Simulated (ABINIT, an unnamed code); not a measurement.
# PtSe2 (Fm-3m): zone-centre phonons

Aim: the zone-centre modes of PtSe2 (Fm-3m).

Main program and level: ABINIT 10.8.3; DFT LDA, scalar-relativistic, plane waves, JTH PAW pseudopotentials.

The structure was built from a prototype and need not be the compound's stable phase.

**1. The structure**

It takes space group Fm-3m (No. 225, cubic). The conventional cell has a = 6.158 Å, b = 6.158 Å, c = 6.158 Å, α = 90.00°, β = 90.00°, γ = 90.00°. Nearest to Pt lie 8 Se at 2.67 Å. Nearest to Se lie 4 Pt at 2.67 Å. Farther neighbours and most contacts between anions are not listed.

**2. Relaxation**

The harmonic expansion needs vanishing forces, and a free crystal bears no stress, so cell and atoms are brought to rest. Stress is more sensitive to the basis than forces are: the last 3 Ha under the cutoff are smoothed with ecutsm.

The starting cell comes from a relaxation made beforehand in the unnamed code (LDA, PAW).

File relax.abi:

```
# relaxation
ionmov 2
optcell 2
dilatmx 1.08
ntime 40
tolmxf 1.0d-05
tolvrs 1.0d-14
prtwf 0
prtden 0
chksymtnons 0

# basis, mesh and filling
ecut 24.0
ecutsm 3.0
pawecutdg 48.0
ngkpt 10 10 10
nshiftk 1
shiftk 0.0 0.0 0.0
istwfk *1
occopt 7
tsmear 0.01
nband 18
nstep 100
diemac 1000000.0
prtebands 0
prtgsr 0

# cell and atoms
acell 8.228029586 8.228029586 8.228029586
rprim 
    0.0 0.7071067812 0.7071067812
    0.7071067812 0.0 0.7071067812
    0.7071067812 0.7071067812 0.0
ntypat 2
znucl 78 34
natom 3
typat 1 2 2
xred 
    0.0 0.0 0.0
    0.25 0.25 0.25
    0.75 0.75 0.75
pp_dirpath "./pseudo"
pseudos "Pt.xml, Se.xml"
```

The run is started by

```bash
OMP_NUM_THREADS=1 mpirun -n 4 abinit relax.abi > relax.log
```

Numbers of over 12 decimals in the logs are rounded to 6 here.

relax.abo, the main output file:

```text
[banners, grids, parts of the stress and lines that vanish by symmetry left out]
- input  file    -> relax.abi
- output file    -> relax.abo
- root for input  files -> relaxi
[...]
Symmetries : space group Fm -3 m (#225); Bravais cF (face-center cubic)
[...]
mpw =        2812          nfft =       64000          nkpt =          47
[...]
== DATASET  1 ==================================================================
[...]
cutoff_energies: {ecut:  24.0, pawecutdg:  48.0, }
[...]
ETOT  1  -46.411906181440    -4.641E+01 1.013E-01 2.897E+01
 ETOT  2  -46.650025286171    -2.381E-01 1.667E-02 5.431E+01
 ETOT  3  -46.521077335418     1.289E-01 5.646E-03 3.802E+00
 ETOT  4  -46.532272887884    -1.120E-02 2.208E-03 1.140E-01
 ETOT  5  -46.532819380268    -5.465E-04 3.098E-03 1.489E-01
[...]
At SCF step   29       nres2   =  6.16E-16 < tolvrs=  1.00E-14 =>converged.
[...]
sigma(1 1)= -9.94333090E-06  sigma(3 2)=  0.00000000E+00
  sigma(2 2)= -9.94333090E-06  sigma(3 1)=  0.00000000E+00
  sigma(3 3)= -9.94333090E-06  sigma(2 1)=  0.00000000E+00
[...]
convergence: {deltae:  1.066E-13, res2:  6.162E-16, residm:  1.267E-05, diffor: null, }
etotal    :  -4.65328751E+01
[...]
ETOT  1  -46.532882342290    -4.653E+01 2.618E-05 3.028E-03
[...]
At SCF step   20       nres2   =  2.44E-15 < tolvrs=  1.00E-14 =>converged.
[...]
sigma(1 1)= -5.87909630E-06  sigma(3 2)=  0.00000000E+00
  sigma(2 2)= -5.87909630E-06  sigma(3 1)=  0.00000000E+00
  sigma(3 3)= -5.87909630E-06  sigma(2 1)=  0.00000000E+00
[...]
convergence: {deltae: -6.253E-13, res2:  2.441E-15, residm:  4.997E-06, diffor: null, }
etotal    :  -4.65328779E+01
[...]
ETOT  1  -46.532888757701    -4.653E+01 3.670E-06 6.373E-03
[...]
ETOT 18  -46.532879417794    -1.492E-13 1.804E-06 1.708E-13
 ETOT 19  -46.532879417795    -1.222E-12 9.302E-07 5.151E-15
 At SCF step   19       nres2   =  5.15E-15 < tolvrs=  1.00E-14 =>converged.
[...]
sigma(1 1)= -1.95159251E-08  sigma(3 2)=  0.00000000E+00
  sigma(2 2)= -1.95159251E-08  sigma(3 1)=  0.00000000E+00
  sigma(3 3)= -1.95159251E-08  sigma(2 1)=  0.00000000E+00
[...]
convergence: {deltae: -1.222E-12, res2:  5.151E-15, residm:  9.302E-07, diffor: null, }
etotal    :  -4.65328794E+01
[...]
At Broyd/MD step   3, gradients are converged :
[...]
sigma(1 1)= -1.95159251E-08  sigma(3 2)=  0.00000000E+00
  sigma(2 2)= -1.95159251E-08  sigma(3 1)=  0.00000000E+00
  sigma(3 3)= -1.95159251E-08  sigma(2 1)=  0.00000000E+00
[...]
- sigma(1 1)= -5.74178340E-04  sigma(3 2)=  0.00000000E+00
- sigma(2 2)= -5.74178340E-04  sigma(3 1)=  0.00000000E+00
- sigma(3 3)= -5.74178340E-04  sigma(2 1)=  0.00000000E+00
[...]
fcart     -0.0000000000E+00 -0.0000000000E+00 -0.0000000000E+00
           strten     -1.9515925110E-08 -1.9515925114E-08 -1.9515925119E-08
================================================================================

[key lines of the parts left out:]
pressure_GPa:   5.7418E-04
Total energy DC (eV): -6.32865986407938E+05
```

Elapsed: 1.9 min, on 4 MPI ranks of Arm Neoverse V2, shared host; 7.4 min of CPU time.

Little changed from the start: no atom moved by 0.005 Å and no cell edge by 0.1 %.

Read from the output:

| Quantity | Value |
| --- | --- |
| volume per atom | 19.50 Å³ |
| pressure | 5.74e-4 GPa |
| gap on the k-mesh | 0 eV |

The volume changes by +0.2 % from the cell with which this run began.

**3. Ground state**

First-order wavefunctions inherit every error of the ground state, hence the very tight tolvrs. ecutsm is kept as in the relaxation, so that the cell stays at rest. Occupations are smeared.

File gs.abi:

```
# ground state
tolvrs 1.0d-16
prtden 1
prtwf 1

# basis, mesh and filling
ecut 24.0
ecutsm 3.0
pawecutdg 48.0
ngkpt 10 10 10
nshiftk 1
shiftk 0.0 0.0 0.0
istwfk *1
occopt 7
tsmear 0.01
nband 18
nstep 100
diemac 1000000.0
prtebands 0
prtgsr 0

# cell and atoms
acell 8.234042221 8.234042221 8.234042221
rprim 
    0.0 0.7071067812 0.7071067812
    0.7071067812 0.0 0.7071067812
    0.7071067812 0.7071067812 0.0
ntypat 2
znucl 78 34
natom 3
typat 1 2 2
xred 
    0.0 0.0 0.0
    0.25 0.25 0.25
    0.75 0.75 0.75
pp_dirpath "./pseudo"
pseudos "Pt.xml, Se.xml"
```

The run is started by

```bash
OMP_NUM_THREADS=1 mpirun -n 4 abinit gs.abi > gs.log
```

gs.abo, the main output file:

```text
[banners, grids, parts of the stress and lines that vanish by symmetry left out]
- input  file    -> gs.abi
- output file    -> gs.abo
- root for input  files -> gsi
[...]
Symmetries : space group Fm -3 m (#225); Bravais cF (face-center cubic)
[...]
mpw =        2252          nfft =       64000          nkpt =          47
[...]
== DATASET  1 ==================================================================
[...]
cutoff_energies: {ecut:  24.0, pawecutdg:  48.0, }
[...]
ETOT  1  -46.418461120133    -4.642E+01 1.012E-01 2.084E+01
 ETOT  2  -46.648690923111    -2.302E-01 2.050E-02 3.909E+01
 ETOT  3  -46.521242133756     1.274E-01 5.761E-03 2.680E+00
 ETOT  4  -46.532302514079    -1.106E-02 3.486E-03 7.693E-02
 ETOT  5  -46.532831071886    -5.286E-04 4.717E-03 1.098E-01
[...]
ETOT 24  -46.532879219706     1.023E-12 1.061E-05 1.685E-16
 ETOT 25  -46.532879219705     4.405E-13 1.917E-05 1.533E-18
 At SCF step   25       nres2   =  1.53E-18 < tolvrs=  1.00E-16 =>converged.
[...]
sigma(1 1)= -3.94665528E-08  sigma(3 2)=  0.00000000E+00
  sigma(2 2)= -3.94665528E-08  sigma(3 1)=  0.00000000E+00
  sigma(3 3)= -3.94665528E-08  sigma(2 1)=  0.00000000E+00
[...]
convergence: {deltae:  4.405E-13, res2:  1.533E-18, residm:  1.917E-05, diffor: null, }
etotal    :  -4.65328792E+01
[...]
sigma(1 1)= -3.94665528E-08  sigma(3 2)=  0.00000000E+00
  sigma(2 2)= -3.94665528E-08  sigma(3 1)=  0.00000000E+00
  sigma(3 3)= -3.94665528E-08  sigma(2 1)=  0.00000000E+00
[...]
- sigma(1 1)= -1.16114607E-03  sigma(3 2)=  0.00000000E+00
- sigma(2 2)= -1.16114607E-03  sigma(3 1)=  0.00000000E+00
- sigma(3 3)= -1.16114607E-03  sigma(2 1)=  0.00000000E+00
[...]
fcart      5.2689960958E-32 -5.2689960958E-32  5.2689960958E-32
           strten     -3.9466552752E-08 -3.9466552759E-08 -3.9466552752E-08
================================================================================

[key lines of the parts left out:]
pressure_GPa:   1.1611E-03
Total energy DC (eV): -6.32865986402548E+05
```

It took 38 s on 4 MPI ranks; 2.5 min of CPU time.

This step gave:

```yaml
pressure: 0.001161 GPa
```

The cell stands at 0.0012 GPa, close enough for phonons.

**4. Linear response at Γ**

At q = 0 one unit cell holds all displacements. The response is solved for single atoms along the cell's directions, and symmetry skips those that follow from others. The crystal is treated as a metal, which screens a static field, so no field response is asked.

File dfpt_gamma.abi:

```

# common to the responses
getwfk_filepath "gso_WFK"
kptopt 2
nqpt 1
qpt 0.0 0.0 0.0
asr 0
chneut 0

# displacements
rfphon 1
rfatpol 1 3
rfdir 1 1 1
tolvrs 1.0d-10
prtwf 0

# basis, mesh and filling
ecut 24.0
ecutsm 3.0
pawecutdg 48.0
ngkpt 10 10 10
nshiftk 1
shiftk 0.0 0.0 0.0
istwfk *1
occopt 7
tsmear 0.01
nband 18
nstep 100
diemac 1000000.0
prtebands 0
prtgsr 0

# cell and atoms
acell 8.234042221 8.234042221 8.234042221
rprim 
    0.0 0.7071067812 0.7071067812
    0.7071067812 0.0 0.7071067812
    0.7071067812 0.7071067812 0.0
ntypat 2
znucl 78 34
natom 3
typat 1 2 2
xred 
    0.0 0.0 0.0
    0.25 0.25 0.25
    0.75 0.75 0.75
pp_dirpath "./pseudo"
pseudos "Pt.xml, Se.xml"
```

The run is started by

```bash
OMP_NUM_THREADS=1 mpirun -n 4 abinit dfpt_gamma.abi > dfpt_gamma.log
```

dfpt_gamma.abo, the main output file:

```text
[banners, grids, parts of the stress and lines that vanish by symmetry left out]
- input  file    -> dfpt_gamma.abi
- output file    -> dfpt_gamma.abo
- root for input  files -> dfpt_gammai
- root for output files -> dfpt_gammao

-   ./pseudo/Pt.xml
-   ./pseudo/Se.xml
 Symmetries : space group Fm -3 m (#225); Bravais cF (face-center cubic)
================================================================================
 Values of the parameters that define the memory need of the present run (RF).
     intxc =       0      iscf =       7    lmnmax =      18     lnmax =       6
     mgfft =      40  mpssoang =       3    mqgrid =    3001     natom =       3
  nloc_mem =       2    nspden =       1   nspinor =       1    nsppol =       1
      nsym =      48    n1xccc =       1    ntypat =       2    occopt =       7
   xclevel =       1
-    mband =          18        mffmem =           1         mkmem =         126
-   mkqmem =         126        mk1mem =         126           mpw =        2252
      nfft =       64000          nkpt =         504
- my_mband =          18
Pmy_natom=         1
================================================================================
================================================================================

--------------------------------------------------------------------------------
------------- Echo of variables that govern the present computation ------------
--------------------------------------------------------------------------------
-
- outvars: echo of selected default values
-   iomode0 =  0 , fftalg0 =312 , wfoptalg0 = 10
-
- outvars: echo of global parameters not present in the input file
-  max_nthreads =    1
-
 -outvars: echo values of preprocessed input variables
 [... echo left out ...]
================================================================================

 chkinp: Checking input parameters for consistency.

[...]
== DATASET  1 ==================================================================
-   mpi_nproc: 4, omp_nthreads: 1 (-1 if OMP is not activated)

--- !DatasetInfo
iteration_state: {dtset: 1, }
dimensions: {natom: 3, nkpt: 504, mband: 18, nsppol: 1, nspinor: 1, nspden: 1, mpw: 2252, }
cutoff_energies: {ecut:  24.0, pawecutdg:  48.0, }
electrons: {nelect:   2.20000000E+01, charge:   0.00000000E+00, occopt:   7.00000000E+00, tsmear:   1.00000000E-02, }
meta: {optdriver: 1, rfphon: 1, }
...

 mkfilename: getwfk from: gso_WFK

 Real(R)+Recip(G) space primitive vectors, cartesian coordinates (Bohr,Bohr^-1):
 R(1)=  0.0000000  5.8223471  5.8223471  G(1)= -0.0858760  0.0858760  0.0858760
 R(2)=  5.8223471  0.0000000  5.8223471  G(2)=  0.0858760 -0.0858760  0.0858760
 R(3)=  5.8223471  5.8223471  0.0000000  G(3)=  0.0858760  0.0858760 -0.0858760
 Unit cell volume ucvol=  3.9475194E+02 bohr^3
 Angles (23,13,12)=  6.00000000E+01  6.00000000E+01  6.00000000E+01 degrees
 setup1 : take into account q-point for computing boxcut.

 Coarse grid specifications (used for wave-functions):

 getcut: wavevector=  0.0000  0.0000  0.0000  ngfft=  40  40  40
         ecut(hartree)=     24.000   => boxcut(ratio)=   2.20281

 getcut : COMMENT -
  Note that boxcut > 2.2 ; recall that boxcut=Gcut(box)/Gcut(sphere) = 2
  is sufficient for exact treatment of convolution.
  Such a large boxcut is a waste : you could raise ecut
  e.g. ecut=   29.114113 Hartrees makes boxcut=2

 Fine grid specifications (used for densities):

 getcut: wavevector=  0.0000  0.0000  0.0000  ngfft=  54  54  54
         ecut(hartree)=     48.000   => boxcut(ratio)=   2.10351

--- Pseudopotential description ------------------------------------------------
- pspini: atom type   1  psp file is ./pseudo/Pt.xml

- pspini: atom type   2  psp file is ./pseudo/Se.xml

   2.02733377E+03                                ecore*ucvol(ha*bohr**3)
--------------------------------------------------------------------------------

 ==>  initialize data related to q vector <==

 The list of irreducible perturbations for this q vector is:
    1)    idir= 1    ipert=   1
    2)    idir= 1    ipert=   2

[...]
The perturbation idir=   2  ipert=   1 is
 symmetric of a previously calculated perturbation.
 So, its SCF calculation is not needed.

 The perturbation idir=   3  ipert=   1 is
 symmetric of a previously calculated perturbation.
 So, its SCF calculation is not needed.

 The perturbation idir=   2  ipert=   2 is
 symmetric of a previously calculated perturbation.
 So, its SCF calculation is not needed.

 The perturbation idir=   3  ipert=   2 is
 symmetric of a previously calculated perturbation.
 So, its SCF calculation is not needed.

 The perturbation idir=   1  ipert=   3 is
 symmetric of a previously calculated perturbation.
 So, its SCF calculation is not needed.

 The perturbation idir=   2  ipert=   3 is
 symmetric of a previously calculated perturbation.
 So, its SCF calculation is not needed.

 The perturbation idir=   3  ipert=   3 is
 symmetric of a previously calculated perturbation.
 So, its SCF calculation is not needed.

--------------------------------------------------------------------------------
 Perturbation wavevector (in red.coord.)   0.000000  0.000000  0.000000
 Perturbation : displacement of atom   1   along direction   1
 Found     4 symmetries that leave the perturbation invariant.

[...]
dfpt_looppert : total number of electrons, from k and k+q
  fully or partially occupied states are    2.200000E+01 and    2.200000E+01.
 Initialisation of the first-order wave-functions :
  ireadwf=   0

--- !BeginCycle
iteration_state: {dtset: 1, }
solver: {iscf: 7, nstep: 100, nline: 4, wfoptalg: 10, }
tolerances: {tolvrs: 1.00E-10, }
...

     iter   2DEtotal(Ha)        deltaE(Ha) residm    vres2
-ETOT  1   486.25717512354     -7.646E+02 3.232E+00 4.203E+06
 ETOT  2   44.150961434852     -4.421E+02 7.641E-01 3.665E+05
 ETOT  3  0.415644     -4.374E+01 4.318E-01 1.647E+03
 ETOT  4  4.34669550746793E-02 -3.722E-01 2.621E-02 3.365E+02
 ETOT  5 -2.99607196541096E-03 -4.646E-02 7.003E-03 4.222E+01
[...]
At SCF step   19       vres2   =  5.11E-12 < tolvrs=  1.00E-10 =>converged.
[...]
Mean square residual over all n,k,spin=   79.917E-16; max=  11.654E-12

 Fourteen components of 2nd-order total energy (hartree) are
 1,2,3: 0th-order hamiltonian combined with 1st-order wavefunctions
     kin0=   1.65507123E+03 eigvalue=  -2.15649524E+01  local=  -8.68756603E+02
 4,5,6: 1st-order hamiltonian combined with 1st and 0th-order wfs
 loc psp =  -5.02965416E+02  Hartree=   3.98279019E+02     xc=  -3.10496119E+01
 note that "loc psp" includes a xc core correction that could be resolved
 7,8,9: eventually, occupation + non-local contributions
    edocc=   3.28456953E+01     enl0=   5.53810071E+02   enl1=  -2.46656416E+03
 10: eventually, PAW "on-site" Hxc contribution: epaw1=   3.96811647E-02
 1-10 gives the relaxation energy (to be shifted if some occ is /=2.0)
   erelax=  -1.25085505E+03
 11,12,13 Non-relaxation  contributions : frozen-wavefunctions and Ewald
 fr.local=   6.10327027E+02 fr.nonlo=   5.51844313E+02  Ewald=   8.63319924E+01
 14,15 Frozen wf xc core corrections (1) and (2)
 frxc 1  =  -8.06886171E-01  frxc 2 =   3.14961525E+00
 16 Contribution from 1st-order change of wavefunctions overlap
 eovl1 =   2.33909795E+02
 Resulting in :
 2DEtotal=   -0.8987244160E-02 Ha. Also 2DEtotal=   -0.244555372120E+00 eV
    (2DErelax=   -1.2508550487E+03 Ha. 2DEnonrelax=    1.2508460615E+03 Ha)
    (  non-var. 2DEtotal :   -8.9311443554E-03 Ha)

[...]
Perturbation wavevector (in red.coord.)   0.000000  0.000000  0.000000
 Perturbation : displacement of atom   2   along direction   1
 Found     2 symmetries that leave the perturbation invariant.

--------------------------------------------------------------------------------

--------------------------------------------------------------------------------

 dfpt_looppert : total number of electrons, from k and k+q
  fully or partially occupied states are    2.200000E+01 and    2.200000E+01.
 Initialisation of the first-order wave-functions :
  ireadwf=   0

--- !BeginCycle
iteration_state: {dtset: 1, }
solver: {iscf: 7, nstep: 100, nline: 4, wfoptalg: 10, }
tolerances: {tolvrs: 1.00E-10, }
...

     iter   2DEtotal(Ha)        deltaE(Ha) residm    vres2
-ETOT  1   107.46602073033     -9.716E+01 4.170E+00 8.682E+05
[...]
ETOT 15  0.952504     -1.518E-11 5.715E-09 3.790E-10
 ETOT 16  0.952504      1.194E-11 1.334E-09 6.286E-11

 At SCF step   16       vres2   =  6.29E-11 < tolvrs=  1.00E-10 =>converged.
[...]
Mean square residual over all n,k,spin=   12.247E-13; max=  13.339E-10

 Fourteen components of 2nd-order total energy (hartree) are
 1,2,3: 0th-order hamiltonian combined with 1st-order wavefunctions
     kin0=   1.46293534E+02 eigvalue=   7.45559765E-01  local=  -6.40694972E+01
 4,5,6: 1st-order hamiltonian combined with 1st and 0th-order wfs
 loc psp =  -3.48414088E+02  Hartree=   7.97240010E+01     xc=  -2.54975247E+01
 note that "loc psp" includes a xc core correction that could be resolved
 7,8,9: eventually, occupation + non-local contributions
    edocc=   3.22373991E+01     enl0=  -5.93700860E+00   enl1=  -1.89674618E+01
 10: eventually, PAW "on-site" Hxc contribution: epaw1=   2.14380540E-01
 1-10 gives the relaxation energy (to be shifted if some occ is /=2.0)
   erelax=  -2.03670707E+02
 11,12,13 Non-relaxation  contributions : frozen-wavefunctions and Ewald
 fr.local=   7.24912431E+01 fr.nonlo=   4.69563679E+01  Ewald=   6.90655939E+01
 14,15 Frozen wf xc core corrections (1) and (2)
 frxc 1  =  -1.69245639E+02  frxc 2 =   1.85355645E+02
 16 Contribution from 1st-order change of wavefunctions overlap
 eovl1 =  -1.99799833E+01
 Resulting in :
 2DEtotal=    0.9525043563E+00 Ha. Also 2DEtotal=    0.259189639394E+02 eV
    (2DErelax=   -2.0367070677E+02 Ha. 2DEnonrelax=    2.0462321113E+02 Ha)
    (  non-var. 2DEtotal :    9.5245272421E-01 Ha)

[...]
---- first-order wavefunction calculations are completed ----

 ==> Compute Derivative Database <==

 [... matrices left out ...]
  Phonon wavevector (reduced coordinates) :  0.00000  0.00000  0.00000
 Phonon energies in Hartree :
  -2.887231E-05 -2.887231E-05 -2.887231E-05 -5.811569E-06 -5.811568E-06
  -5.811568E-06  4.423663E-04  4.423663E-04  4.423663E-04
 Phonon frequencies in cm-1    :
- -6.336740E+00 -6.336740E+00 -6.336740E+00 -1.275492E+00 -1.275492E+00
- -1.275492E+00  9.708819E+01  9.708819E+01  9.708819E+01

== END DATASET(S) ==============================================================
================================================================================

 -outvars: echo values of variables after computation
            acell      8.2340422210E+00  8.2340422210E+00  8.2340422210E+00 Bohr
           etotal      9.5250435627E-01
            fcart      0.0000000000E+00  0.0000000000E+00  0.0000000000E+00
           strten      0.0000000000E+00  0.0000000000E+00  0.0000000000E+00
================================================================================
```

Run time: 5.3 min. Hardware: 4 MPI ranks; 21 min of CPU time.

Numbers from this step:

- largest acoustic frequency at the zone centre before the sum rule: -1.28 cm⁻¹
- highest optical zone-centre mode (no LO-TO term): 97.09 cm⁻¹
- lowest optical zone-centre mode: -6.34 cm⁻¹

The acoustic modes at Γ come out as far as 1.3 cm⁻¹ from zero, where they should vanish, a small numerical error.

(Part 1 of 2 ends here.)

[Host names and launcher messages were left out of these logs when they were recorded.]

[Logs are printed without paths, hosts, clocks, repeated set-up lines and the standing remarks that a program may print on its own settings, such as how far it seeks lower states.]

[Hosts, paths, dates, database ids (printed as entryN), source tags and the programs' standing remarks are cut or masked in the printed files.]
